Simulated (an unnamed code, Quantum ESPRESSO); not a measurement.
# 1T-HfS2, layer by layer, part 7 of 8

Aim: screening, gap and ionisation potential of 1T-HfS2 against the number of layers.

Quantum ESPRESSO 7.5; plane-wave DFT, vdW-DF-cx, GBRV ultrasoft pseudopotentials made under PBE; geometry by the unnamed code with PAW datasets.

So far. Step 13 (Potential by pp.x, 2 layers): The slope in the vacuum is 0.100 eV/Å for an applied 0.10 V/Å, as it should be. Step 14 (Band structure, 2 layers: no field): Along this path the valence top lies at Γ and the conduction bottom at M.

### Step 19. Ground state, 3 layers: field 0.1 V/Å

n3.f1.in reads:

```
&control
  prefix = 'n3.f1'
  outdir = './out'
  pseudo_dir = './pseudo'
  calculation = 'scf'
  tprnfor = .true.
  tefield = .true.
  dipfield = .true.
/
&system
  ibrav = 0
  nat = 9
  ntyp = 2
  ecutwfc = 40
  ecutrho = 200
  input_dft = 'vdw-df-cx'
  occupations = 'smearing'
  smearing = 'fd'
  degauss = 0.004
  edir = 3
  emaxpos = 0.97
  eopreg = 0.04
  eamp = 0.00194469
  nbnd = 40
/
&electrons
  conv_thr = 1e-09
  mixing_beta = 0.4
  electron_maxstep = 120
  mixing_mode = 'plain'
  startingpot = 'file'
/
ATOMIC_SPECIES
  S   32.0600  s_pbe_v1.4.uspp.F.UPF
  Hf  178.4900  hf_pbe_v1.uspp.F.UPF
CELL_PARAMETERS angstrom
  3.60969529050319 0.00000000000000 -0.00000000000000
  -1.80484764525159 3.12608782149681 0.00000000000000
  -0.00000000000000 0.00000000000000 33.23647757220000
ATOMIC_POSITIONS crystal
  S   0.666666666667 0.333333333333 0.282136749949
  Hf  -0.000000000000 -0.000000000000 0.326033546624
  S   0.333333333333 0.666666666667 0.369828261032
  S   0.666666666667 0.333333333333 0.456211435598
  Hf  -0.000000000000 -0.000000000000 0.499990814515
  S   0.333333333333 0.666666666667 0.543770198310
  S   0.666666666667 0.333333333333 0.630181042884
  Hf  0.000000000000 0.000000000000 0.673975607563
  S   0.333333333333 0.666666666667 0.717872343525
K_POINTS automatic
  12 12 1 0 0 0
```

Launch:

```console
> cp -r out/n3.f0.save out/n3.f1.save
> OMP_NUM_THREADS=1 mpirun -n 4 pw.x -nk 4 -in n3.f1.in > n3.f1.out
```

The log of the run:

```text
[banner, memory and clock lines left out]
Program PWSCF v.7.5 starts
[...]
number of electrons       =        72.00
     number of Kohn-Sham states=           40
     kinetic-energy cutoff     =      40.0000  Ry
     charge density cutoff     =     200.0000  Ry
[...]
number of k points=    74  Fermi-Dirac smearing, width (Ry)=  0.0040
[...]
Dense  grid:   121219 G-vectors     FFT dimensions: (  32,  32, 288)
[...]
The initial density is read from file :
[...]
negative rho (up, down):  3.430E-01 0.000E+00
[...]
Starting wfcs are   63 randomized atomic wfcs
[...]
negative rho (up, down):  3.430E-01 0.000E+00
[...]
estimated scf accuracy    <       0.03907984 Ry
[...]
negative rho (up, down):  3.430E-01 0.000E+00
[...]
estimated scf accuracy    <      28.80585486 Ry
[...]
negative rho (up, down):  3.429E-01 0.000E+00
[...]
estimated scf accuracy    <       0.01439525 Ry
[...]
negative rho (up, down):  3.429E-01 0.000E+00
[...]
estimated scf accuracy    <       0.00695351 Ry
[...]
negative rho (up, down):  3.429E-01 0.000E+00
[...]
estimated scf accuracy    <       0.00643919 Ry
[...]
negative rho (up, down):  3.430E-01 0.000E+00
[...]
estimated scf accuracy    <       0.00481453 Ry
[...]
negative rho (up, down):  3.430E-01 0.000E+00
[...]
estimated scf accuracy    <       0.00349799 Ry
[...]
negative rho (up, down):  3.430E-01 0.000E+00
[...]
estimated scf accuracy    <       0.00307330 Ry
[...]
negative rho (up, down):  3.430E-01 0.000E+00
[...]
estimated scf accuracy    <       0.00267998 Ry
[...]
negative rho (up, down):  3.430E-01 0.000E+00
[...]
estimated scf accuracy    <       0.00224770 Ry
[...]
negative rho (up, down):  3.431E-01 0.000E+00
[...]
estimated scf accuracy    <       0.00152712 Ry
[...]
negative rho (up, down):  3.431E-01 0.000E+00
[...]
estimated scf accuracy    <       0.00007322 Ry
[...]
negative rho (up, down):  3.431E-01 0.000E+00
[...]
estimated scf accuracy    <       0.00021561 Ry
[...]
negative rho (up, down):  3.431E-01 0.000E+00
[...]
estimated scf accuracy    <       0.00006709 Ry
[...]
negative rho (up, down):  3.431E-01 0.000E+00
[...]
estimated scf accuracy    <       0.00003196 Ry
[...]
negative rho (up, down):  3.430E-01 0.000E+00
[...]
estimated scf accuracy    <       0.00000531 Ry
[...]
negative rho (up, down):  3.430E-01 0.000E+00
[...]
estimated scf accuracy    <       0.00000345 Ry
[...]
negative rho (up, down):  3.430E-01 0.000E+00
[...]
estimated scf accuracy    <       0.00000026 Ry
[...]
negative rho (up, down):  3.430E-01 0.000E+00
[...]
estimated scf accuracy    <       0.00000014 Ry
[...]
negative rho (up, down):  3.430E-01 0.000E+00
[...]
estimated scf accuracy    <       0.00000003 Ry
[...]
negative rho (up, down):  3.430E-01 0.000E+00
[...]
estimated scf accuracy    <          9.5E-09 Ry
[...]
negative rho (up, down):  3.430E-01 0.000E+00
[...]
Computed dipole along edir(3) :
        Dipole                0.1693 Ry au,          0.4304 Debye
        Dipole field          0.0008 Ry au,
        E field amplitude [Ha a.u.]:  1.9447E-03
        Potential amp.        0.1331 Ry
        Total length         60.2955 bohr
[...]
the Fermi energy is     1.3949 ev
!    total energy              =    -619.12357099 Ry
     estimated scf accuracy    <          8.7E-10 Ry
     smearing contrib. (-TS)   =      -0.00000092 Ry
     internal energy E=F+TS    =    -619.12357008 Ry
[...]
one-electron contribution =   -4264.98499663 Ry
     hartree contribution      =    2139.40525998 Ry
     xc contribution           =    -274.55383415 Ry
     ewald contribution        =    1781.01051698 Ry
     electric field correction =      -0.00051625 Ry
     convergence has been achieved in  22 iterations
     negative rho (up, down):  3.430E-01 0.000E+00
[...]
Total force =     0.013929     Total SCF correction =     0.000096
[...]
```

Read from the output:

```
free energy                          : -8423.6053 eV
Fermi energy                         : 1.395 eV
dipole along the normal              : 0.08961 e·Å
valence top, on the run's zero       : 0.9403 eV
conduction bottom, on the run's zero : 1.887 eV
gap by band count                    : 0.9471 eV
```

### Step 20. Potential by pp.x, 3 layers

n3.f1.pot.in reads:

```
&inputpp
  prefix = 'n3.f1'
  outdir = './out'
  filplot = 'n3.f1.pot.dat'
  plot_num = 11
/
```

Launch:

```console
> OMP_NUM_THREADS=1 mpirun -n 4 pp.x -in n3.f1.pot.in > n3.f1.pot.out
```

This step gave:

* slope of the potential above: 0.1000 eV/Å
* upper vacuum line continued to the top atoms, over the valence top: 6.378 eV
* slope of the potential below: 0.09995 eV/Å
* lower vacuum line continued to the bottom atoms, over the valence top: 6.366 eV

The slope in the vacuum is 0.100 eV/Å for an applied 0.10 V/Å, as it should be.

(Part 7 of 8 ends here.)

[Logs are printed without paths, hosts, clocks, repeated set-up lines and the standing remarks that a program may print on its own settings, such as how far it seeks lower states.]

[Hosts, paths, dates, database ids (printed as entryN), source tags and the programs' standing remarks are cut or masked in the printed files.]

[Maps of the electrostatic potential energy from the unnamed code leave out the sawtooth potential of an applied field or a dipole correction, so their vacuum need not be flat; planar profiles and work functions include it.]
